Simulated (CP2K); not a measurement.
Two runs for the O K edge of p-benzoquinone. Run A: CP2K XAS_TDP, all-electron GAPW, PBEh(45%), aug-cc-pVDZ, TDA, no relativity. Run B differs in one setting.

First lines with a strength over 0.0015. A:

```
                     atom  energy (eV)  states  strength, one atom
O1 (bonded to C), 2 alike       525.34       1              0.0415
                                531.40       1              0.0043
                                533.37       1              0.0019
                                533.51       1              0.0017
                                533.58       1              0.0018
```

B:

```
                     atom  energy (eV)  states  strength, one atom
O1 (bonded to C), 2 alike       526.29       1              0.0414
                                532.35       1              0.0043
                                534.32       1              0.0018
                                534.46       1              0.0017
                                534.53       1              0.0018
```

Which was it: GW2X switched on, the basis, scalar relativity switched on, the functional?

Scalar relativity switched on. Relativity shifts all lines of an element by nearly the same amount and keeps their strengths. Against PBEh(45%) in aug-cc-pVDZ, the leading line moves by +0.95 eV, to 526.29 eV.

Measured cost of the runs behind these results (CP2K, core-level spectrum, PBEh(45%), all-electron, C6H4O2, 12 atoms, basis aug-cc-pVDZ): 2 runs, 70 to 71 s each, on 4 threads of Arm Neoverse V1, shared host.

[Banner, clock and machine lines of the logs are left out without a mark of their own.]

[Logs are printed without paths, hosts, clocks, repeated set-up lines and the standing remarks that a program may print on its own settings, such as how far it seeks lower states.]

[Hosts, paths, dates, database ids (printed as entryN), source tags and the programs' standing remarks are cut or masked in the printed files.]
